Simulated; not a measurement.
# What PdS2 monolayer (2H) distorts into

Aim: this structure of PdS2 monolayer (2H) is to be tested for unstable modes, and one is followed downhill.

Method: DFT PBEsol, scalar-relativistic, plane waves, PAW.

## 1. The structure

The cell holds 3 atoms: 1 Pd and 2 S. Cell: a = 3.828 Å, b = 3.828 Å, c = 30.000 Å, α = 90.0°, β = 90.0°, γ = 120.0°. Vacuum lies along c.

## 2. Response at finite wavevector

Stability and thermal properties need the whole zone. Linear response on a 3×3×1 q mesh gives force constants as far as a supercell of that size would.

The input, input.yaml:

```yaml
crystal:
  lattice:
    - [3.8276359963, 0.0, 0.0]
    - [-1.9138179982, 3.3148300093, 0.0]
    - [0.0, 0.0, 30.0]
  atoms:
    - { symbol: Pd, position: [0.3333333333, 0.6666666667, 0.3333333333] }
    - { symbol: S, position: [0.6666666667, 0.3333333333, 0.3679734375] }
    - { symbol: S, position: [0.6666666667, 0.3333333333, 0.2986932292] }
  periodic: [true, true, false]
kpoints:
  mp_grid: { grid: [12, 12, 1] }
hamiltonian:
  xc: pbesol
scf:
  occupations: { method: methfessel_paxton, width: 0.15 }
output:
  eigenvalues: true
phonons:
  method: dfpt
  qmesh: [3, 3, 1]
  temperatures: { t_max: 1000, t_step: 50 }
  qpath:
    path:
      - [0.0, 0.0, 0.0]
      - [0.5, 0.0, 0.0]
      - [0.33333333, 0.33333333, 0.0]
      - [0.0, 0.0, 0.0]
    npoints: 10
```

The run is started by

```sh
$ dft run input.yaml --threads 8 --pin off --max-ram 14336MiB --backend cpu --events-out ev --progress --plain --runs-dir out
```

Standard output:

```text
Engine: dft, aarch64-unknown-linux-gnu
Pseudopotentials: kind: paw
Pseudopotential: Pd, paw, valence charge 18, recommended cutoff 420 eV (normal), Pd.paw
Pseudopotential: S, paw, valence charge 6, recommended cutoff 420 eV (normal), S.paw
Functional definition: PBEsol
  exchange = pbesol_x
  correlation = pbesol_c
Crystal: 3 atoms, lattice volume = 380.639 Å³
Basis set: ecut = 420 eV, 7445 PW (Γ), exchange–correlation on 54×54×432 points (8 copies of the dense FFT grid, shifted against one another)
Bands: 19, of which v1, the nominal top of the filled ones, is band 15 counted from 1 (14 counted from 0)
Symmetry: 12 space group operations
k-points: 19 of 144 (time reversal used)
Non-local potential: Pd, projectors of the file, l = 0: 2, l = 1: 2, l = 2: 2, l = 3: 1
Non-local potential: S, projectors of the file, l = 0: 2, l = 1: 2, l = 2: 2
PAW form: soft (Blöchl's): semilocal exchange-correlation on the pseudo side does not see the compensation charge
PAW frozen core: Pd, regenerated for the run's functional, and the local potential with it (the file was generated under x = pbe(κ = 0.804, μ = 0.219515), c = pbe(β = 0.066725))
PAW frozen core: S, regenerated for the run's functional, and the local potential with it (the file was generated under x = pbe(κ = 0.804, μ = 0.219515), c = pbe(β = 0.066725))
PAW one-centre angular grid: Pd, 590 points (default); XC on 64 Gauss nodes
PAW one-centre angular grid: S, 110 points (default); XC on 64 Gauss nodes
Initial density: superposition of atomic densities (neutral atoms: chi_scale 0, normalization atom), corrected by the library's trained network
Initial wavefunctions: pseudopotential atomic-orbital guess
Functional: x = pbesol(κ = 0.804, μ = 0.123457), c = pbesol(β = 0.046)
SCF iter   1: F=—  HF=-8676.289767 eV  |F-HF|=—  |Δ(HF+E_count)|=         —  Δρ=4.53e-3  dr2=1.21e-1  ethr=1.77e-3  ⟨swp⟩=12.4  Hψ=3063  notcnv=0
preconditioner: auto → LDOS  [metal: Δε(μ)=0.048 eV  Ē_g=8.695 eV  σ=0.150 eV  W_gap=0.26  n_scr=16 (ndim 8)  ℏωp=8.9 eV  f_vac=0.814  D(μ)=0.56/eV (n_scr^D=4)  β→1.0]
SCF iter   2: F=—  HF=-8676.288983 eV  |F-HF|=—  |Δ(HF+E_count)|=   7.84e-4  S|Δr|=    0.00e0  Δρ=3.50e-3  dr2=7.49e-2  ethr=4.02e-4  ⟨swp⟩=3.4  Hψ=993  notcnv=0
SCF iter   3: F=—  HF=-8676.271131 eV  |F-HF|=—  |Δ(HF+E_count)|=   1.79e-2  S|Δr|=    0.00e0  Δρ=7.63e-4  dr2=2.89e-3  ethr=2.50e-4  ⟨swp⟩=2.3  Hψ=665  notcnv=0
SCF iter   4: F=—  HF=-8676.270399 eV  |F-HF|=—  |Δ(HF+E_count)|=   7.32e-4  S|Δr|=    0.00e0  Δρ=1.23e-4  dr2=5.94e-5  ethr=9.64e-6  ⟨swp⟩=3.3  Hψ=807  notcnv=0
SCF iter   5: F=—  HF=-8676.270468 eV  |F-HF|=—  |Δ(HF+E_count)|=   6.92e-5  S|Δr|=    0.00e0  Δρ=5.59e-5  dr2=1.58e-5  ethr=1.98e-7  ⟨swp⟩=2.9  Hψ=784  notcnv=0
SCF iter   6: F=—  HF=-8676.270463 eV  |F-HF|=—  |Δ(HF+E_count)|=   4.67e-6  S|Δr|=    0.00e0  Δρ=9.70e-6  dr2=2.40e-7  ethr=5.27e-8  ⟨swp⟩=3.1  Hψ=769  notcnv=0
SCF iter   7: F=—  HF=-8676.270552 eV  |F-HF|=—  |Δ(HF+E_count)|=   8.92e-5  S|Δr|=    0.00e0  Δρ=2.39e-6  dr2=1.17e-8  ethr=8.01e-10  ⟨swp⟩=3.2  Hψ=786  notcnv=0
SCF iter   8: F=—  HF=-8676.270552 eV  |F-HF|=—  |Δ(HF+E_count)|=   1.86e-7  S|Δr|=    0.00e0  Δρ=1.92e-7  dr2=9.67e-11  ethr=3.89e-11  ⟨swp⟩=3.5  Hψ=864  notcnv=0
SCF iter   9: F=-8676.270552 eV  HF=-8676.270552 eV  |F-HF|=1.35e-10  |Δ(HF+E_count)|=   1.36e-9  S|Δr|=    0.00e0  Δρ=2.90e-8  dr2=1.87e-12  ethr=1.00e-12  ⟨swp⟩=16.0  Hψ=3039  notcnv=0
SCF 1 converged in 9 iterations: F = -8676.270552 eV  dr2 = 1.87e-12
  greatest PAW one-centre occupation: 0.999 electrons in one spin orbital (limit 2), on the Pd atom at site 0 (counted from 0), in its partial waves of l = 0
NSCF: frozen V_eff on 19 k-points
WARN: eigensolver did not converge (k=0): 1 band(s) unlocked after 2 eigensolves, warm-restarted (20 sweeps on the last) at ethr=1.22e-12 eV (storage-precision floor; scheduled 1.00e-12 eV) (lowest unlocked band 18, counted from 0; max residual 1.31e-4 eV among the unlocked bands, 1.31e-4 eV over every band; other slots of this pass that fall short are told together in one closing line; warning suppressed until the next SCF loop or pass starts)
WARN: eigensolver did not converge in 10 slots of this pass, the one above among them; of largest residual over every band (k=1): 1 band(s) unlocked (lowest unlocked band 18, counted from 0; max residual 1.67e-3 eV among the unlocked bands, 1.67e-3 eV over every band); of lowest unlocked band (k=0): band 18
NSCF: frozen V_eff on 43 k-points
DFPT response loops at q = (0, 0, 0) (fractional): preconditioner auto → none (partly filled bands, converged f_vac=0.810); β = 0.50; Broyden in place of MSR1
NSCF: frozen V_eff on 156 k-points
DFPT response loops at q = (0, 0.333333, 0) (fractional): mixed as the last ones told, above
NSCF: frozen V_eff on 156 k-points
DFPT response loops at q = (0.333333, 0.333333, 0) (fractional): mixed as the last ones told, above
SCF converged after 9 iterations
Stability not checked: this state was not tested for a lower state beside it, because cold or Methfessel-Paxton smearing, or corrected tetrahedra, fill the levels in a way that the test cannot read (fill_not_monotonic; see scf.lower_state_search)
Free energy (F): -8676.270552 eV
Harris-Foulkes:  -8676.270552 eV  (|F-HF|=1.35e-10)
Internal energy: -8676.271498 eV  (E = F + TS)
E sigma→0 (E₀):  -8676.270789 eV
Entropy (-TS):   0.000946 eV (0.315 meV/atom)
Fermi energy:    -4.071289 eV
Step filling:    the computed levels leave a gap of 0.0000 eV = 0.0 smearing widths at the electron count; against every level under it full and every level over it empty, smearing changes F+E_penalty+E_count by -0.197 meV and its σ→0 estimate by -0.433 meV
--- Per-component energies (eV) ---
  E_band       = -724.578059
  E_kinetic    = 726.211165
  E_local      = -45001.345873  (includes V_loc(G=0)·N_el)
  E_nonlocal   = 278.318382
  E_hartree    = 21998.141282
  E_xc         = -358.163505
  E_vxc        = -383.574043  (∫ρ·V_xc dr)
  E_paw        = -4853.862546  (= ΣΔE_a)
  E_vpaw       = -340.470496  (= ΣTr[D̂ρ^β])
  E_aug_tail   = 0.000214  (compensation charges beyond the density's cutoff)
  E_ewald      = 18534.002960
  E_core_change = 0.426423  (= ΣΔE_core)
  E_smearing   = 0.000946  (= −TS)
  E_closure    = 0.000000  (closes the sum)
  Σ components = -8676.270552   (vs F -8676.270552, Δ=0.00e0)
--- Band table (eV; the first three rows and the last of 19) ---
  k-point 0: bands = [... 11 lower, -6.1688, -4.0732, -4.0732, -4.0645, -4.0645, -3.1332, -2.6354, -0.2891]
  k-point 1: bands = [... 11 lower, -6.2131, -4.4292, -4.2532, -4.2262, -4.0076, -3.0610, -2.2391, -0.2067]
  k-point 2: bands = [... 11 lower, -6.3622, -5.0858, -4.6710, -4.6418, -3.8356, -2.8600, -1.5032, 0.0312]
  k-point 18: bands = [... 11 lower, -7.2442, -6.9491, -6.8341, -6.1669, -3.4289, -1.7409, 1.6456, 2.1267]
--- Phonons (Γ-DFPT): 4 representative perturbations + reference (Σ response iterations 21) ---
  ASR residual: 6.364e-5 → 0.000e0 eV/Å²; symmetrization residual: 3.539e-5 eV/Å²
  ASR residual per site (eV/Å²): 5.83e-5 6.36e-5 6.36e-5
  Γ frequencies (cm⁻¹): -118.95 -118.95 0.00 0.00 0.00 81.78 174.21 174.21 484.26
--- Phonons (arbitrary-q DFPT): 3 irreducible q on the 3×3×1 mesh ---
  q = [0.0000, 0.0000, 0.0000] (star 1, of the zone-centre solve; hermiticity 5.03e-6, symmetrization 9.03e-11): -118.95 -118.95 -0.00 -0.00 0.00 81.78 174.21 174.21 484.26
  q = [0.0000, 0.3333, 0.0000] (star 6, 6 solved perturbations on 78 of 144 k-point pairs; hermiticity 6.01e-6, symmetrization 5.58e-9): 26.20 55.50 98.43 150.26 160.54 189.94 195.01 255.80 463.87
  q = [0.3333, 0.3333, 0.0000] (star 2, 4 solved perturbations in 218 linear systems a pass and spin channel, the states on 78 of 144 k-point pairs; hermiticity 1.17e-6, symmetrization 1.45e-7): 70.00 85.97 91.10 145.81 166.55 172.03 244.48 271.11 449.15
  sum rule: each row above includes the acoustic sum rule's correction from the zone centre's row sums; it moved no ω² by more than (0.73 cm⁻¹)²
  mesh force constants: q→R imaginary residual 0.00e0; ASR residual 6.364e-5 → 0.000e0 eV/Å²; symmetrization residual 1.066e-14 eV/Å²
  interpolated dispersion: 31 rows × 9 modes
  density of states and harmonic sums: on the 21×21×1 q-mesh, interpolated from the force constants of a 3×3×1 supercell (no non-analytic term)
  largest difference from the sums on the solved wave vectors: F 2.01e-2 eV, S 2.48e-5 and C_V 6.30e-6 eV/K
  zero-point energy: 0.095482 eV/cell   skipped modes (ω ≤ 0): 37, of them read as no rigid motion or as one in doubt: 34 (6.032e-1 modes/cell left out, lowest -118.95 cm⁻¹)   left out of the sums: 6.78e-2 of the cell's modes: C_V's classical limit lies that fraction below 3 k_B per atom; for a crystal, a wire or a layer, F and S can be off by more, and a phonons.interpolated_qmesh denser along its periods is the remedy for the sampling
```

The job ended after 97 s (8 threads of Arm Neoverse V2, shared host; peak memory 2 GiB).

This step gave:

| Property | Result |
| --- | --- |
| gap on the k-mesh | 0 eV |
| sum-rule residual before enforcement | 6.36e-5 eV/Å² |
| lowest frequency on the path | -119.0 cm⁻¹ |
| point group | -6m2 |
| highest frequency on path, mesh or solved points | 484.3 cm⁻¹ |
| area per atom | 4.229 Å² |
| highest optical mode at the zone centre (no LO-TO term) | 484.3 cm⁻¹ |
| lowest optical zone-centre mode | -119.0 cm⁻¹ |
| lowest mode on the q mesh (acoustic modes at Γ apart) | -119.0 cm⁻¹ |

Frequencies (cm⁻¹) solved at each irreducible wavevector; negative means imaginary. Frequencies by wavevector, by row:

| q in reciprocal lattice units | star | mode 1 | mode 2 | mode 3 | mode 4 | mode 5 | mode 6 | mode 7 | mode 8 | mode 9 |
| --- | --- | --- | --- | --- | --- | --- | --- | --- | --- | --- |
| 0 0 0 | 1 | -119 | -119 | 0 | 0 | 0 | 81.8 | 174.2 | 174.2 | 484.3 |
| 0 0.3333 0 | 6 | 26.2 | 55.5 | 98.4 | 150.3 | 160.5 | 189.9 | 195 | 255.8 | 463.9 |
| 0.3333 0.3333 0 | 2 | 70 | 86 | 91.1 | 145.8 | 166.6 | 172 | 244.5 | 271.1 | 449.1 |

Interpolated from a 3×3×1 q mesh. Phonon branches along the path, in cm⁻¹:

| point | branch 1 | branch 2 | branch 3 | branch 4 | branch 5 | branch 6 | branch 7 | branch 8 | branch 9 |
| --- | --- | --- | --- | --- | --- | --- | --- | --- | --- |
| Γ | -119 | -119 | 0 | 0 | 0 | 82 | 174 | 174 | 484 |
| halfway | -31 | 22 | 65 | 148 | 158 | 159 | 187 | 210 | 471 |
| M | 48 | 97 | 127 | 141 | 157 | 192 | 219 | 288 | 456 |
| halfway | 51 | 88 | 112 | 151 | 153 | 185 | 233 | 279 | 453 |
| K | 70 | 86 | 91 | 146 | 166 | 172 | 244 | 271 | 449 |
| halfway | 21 | 31 | 68 | 151 | 162 | 186 | 188 | 227 | 467 |
| Γ | -119 | -119 | 0 | 0 | 0 | 82 | 174 | 174 | 484 |

The phonon branches as a text plot (rows in cm⁻¹):

```
    472 |***************                          ***************
    447 |               **************************
    421 |
    396 |
    371 |
    346 |
    321 |
    296 |                 ********
    271 |             ****        ****************
    245 |           **              ***********   **
    220 |         **    ************           *******
    195 |       ********************           **********
    170 |***********  ******        *****************************
    145 |       *******************************************
    120 |     ****      ************                     **
     95 | ******    ****  **************************       *****
     70 |*  **    **  ****           *************  **     **   *
     44 |   **  **  **  *************        *******  ***    ***
     19 | **      ******                            **       ***
     -6 |*****  **                                    ***  ******
    -31 |     **  **                                  *****
    -56 |     ****                                       **
    -81 |   **                                             **
   -106 |***                                                 ****
         Γ                   M           K                      Γ
```

Symmetry leaves 3 wavevectors to solve. The lowest mode among them, the acoustic zeros apart, lies at Γ and is imaginary, 119.0i cm⁻¹, so the energy falls along it.

## 3. The mode frozen in, largest atomic shift 0 Å

The mode followed lies at Γ with frequency 119.0i cm⁻¹ and is 2-fold degenerate, the softest among the wavevectors solved. At small amplitude the pattern taken leaves space group no. 6 by a symmetry search on the positions. The undistorted cell that holds it gives the zero of energy on the same k mesh.

input.yaml, the sections that differ from step 2:

```yaml
output:
  forces: true
  stress: true
  eigenvalues: true
# crystal, kpoints, hamiltonian, scf: as in step 2
# phonons: removed
```

Standard output:

```text
[...]
Crystal: 3 atoms, lattice volume = 380.639 Å³
Basis set: ecut = 420 eV, 7445 PW (Γ), exchange–correlation on 54×54×432 points (8 copies of the dense FFT grid, shifted against one another)
Bands: 19, of which v1, the nominal top of the filled ones, is band 15 counted from 1 (14 counted from 0)
Symmetry: 12 space group operations
[...]
--- Band table (eV; the first three rows and the last of 19) ---
  k-point 0: bands = [... 11 lower, -6.1688, -4.0732, -4.0732, -4.0645, -4.0645, -3.1332, -2.6354, -0.2906]
  k-point 1: bands = [... 11 lower, -6.2131, -4.4291, -4.2532, -4.2262, -4.0076, -3.0610, -2.2391, -0.2081]
  k-point 2: bands = [... 11 lower, -6.3621, -5.0857, -4.6709, -4.6417, -3.8355, -2.8599, -1.5031, 0.0300]
  k-point 18: bands = [... 11 lower, -7.2442, -6.9491, -6.8341, -6.1669, -3.4289, -1.7409, 1.6456, 2.1268]
[key lines of the parts left out:]
SCF converged after 7 iterations
Free energy (F): -8676.270552 eV
Fermi energy:    -4.071253 eV
P = ½ c Tr σ = 0.0010 N/m
```

The job ended after 1.9 s (8 threads; peak memory 0.73 GiB; 12 s of CPU time).

This step gave:

```yaml
energy_from_the_undistorted_cell: 0 meV/atom
```

## 4. The mode frozen in, largest atomic shift 0.04 Å

The atoms are moved along the unstable eigenvector, the largest shift by 0.04 Å, with the cell fixed.

input.yaml, the sections that differ from step 3:

```yaml
crystal:
  lattice:
    - [3.8276359963, 0.0, 0.0]
    - [-1.9138179982, 3.3148300093, 0.0]
    - [0.0, 0.0, 30.0]
  atoms:
    - { symbol: Pd, position: [0.3341892628, 0.6608419099, 0.3333333333] }
    - { symbol: S, position: [0.66524608, 0.3430006854, 0.3679734375] }
    - { symbol: S, position: [0.66524608, 0.3430006854, 0.2986932292] }
  periodic: [true, true, false]
# kpoints, hamiltonian, scf, output: as in step 3
```

Standard output:

```text
[...]
Crystal: 3 atoms, lattice volume = 380.639 Å³
Basis set: ecut = 420 eV, 7445 PW (Γ), exchange–correlation on 54×54×432 points (8 copies of the dense FFT grid, shifted against one another)
Bands: 19, of which v1, the nominal top of the filled ones, is band 15 counted from 1 (14 counted from 0)
Symmetry: 2 space group operations
[...]
k-points: 74 of 144 (time reversal used)
[...]
--- Band table (eV; the first three rows and the last of 74) ---
  k-point 0: bands = [... 11 lower, -6.1738, -4.2758, -4.1784, -3.9838, -3.8635, -3.1289, -2.6170, -0.2915]
  k-point 1: bands = [... 11 lower, -6.2135, -4.4256, -4.4010, -4.2749, -3.8217, -3.0609, -2.2098, -0.2090]
  k-point 2: bands = [... 11 lower, -6.3476, -5.0369, -4.7972, -4.6695, -3.6847, -2.8669, -1.4623, 0.0292]
  k-point 73: bands = [... 11 lower, -7.2518, -6.9510, -6.4107, -5.8049, -3.2993, -1.8075, -0.1868, 1.4171]
[key lines of the parts left out:]
SCF converged after 7 iterations
Free energy (F): -8676.272012 eV
Fermi energy:    -4.073227 eV
P = ½ c Tr σ = 0.0924 N/m
```

It took 6.2 s on 8 threads; peak memory 1 GiB.

Read from the output:

```
energy from the undistorted cell : -0.518 meV/atom
```

The energy, extrapolated to zero smearing, is -0.52 meV/atom against the undistorted cell.

## 5. Energy along the mode, all amplitudes (two of the runs are shown above)

An imaginary frequency means negative curvature, so the energy should fall and then rise again as anharmonic terms take over.

This step gave:

- depth at the lowest point sampled: 0.518 meV/atom
- largest atomic shift at that point: 0.04 Å

Energy from the parent against largest shift of an atom, one sign:

| largest shift of an atom, one sign (Å) | energy from the parent (meV/atom) |
| --- | --- |
| 0.0000 | 0 |
| 0.0400 | -0.518 |
| 0.0800 | 3.19 |
| 0.1400 | 28.5 |

Displacement at unit largest shift by atom:

| atom | x (Å) | y (Å) | z (Å) | size |
| --- | --- | --- | --- | --- |
| Pd1 | 0.361 | -0.483 | 0.000 | 0.603 |
| S2 | -0.598 | 0.801 | 0.000 | 1.000 |
| S3 | -0.598 | 0.801 | 0.000 | 1.000 |

The lowest step is at 0.04 Å, 0.518 meV/atom below the parent, and the energy rises beyond it.

[end of part 1 of 3]

[Long decimals in the printed logs are rounded to 6 places.]

[Logs are printed without paths, hosts, clocks, repeated set-up lines and the standing remarks that a program may print on its own settings, such as how far it seeks lower states.]

[Hosts, paths, dates, database ids (printed as entryN), source tags and the programs' standing remarks are cut or masked in the printed files.]

[Where the starting crystal was built by hand or by swapping elements, it need not be the compound's stable phase.]
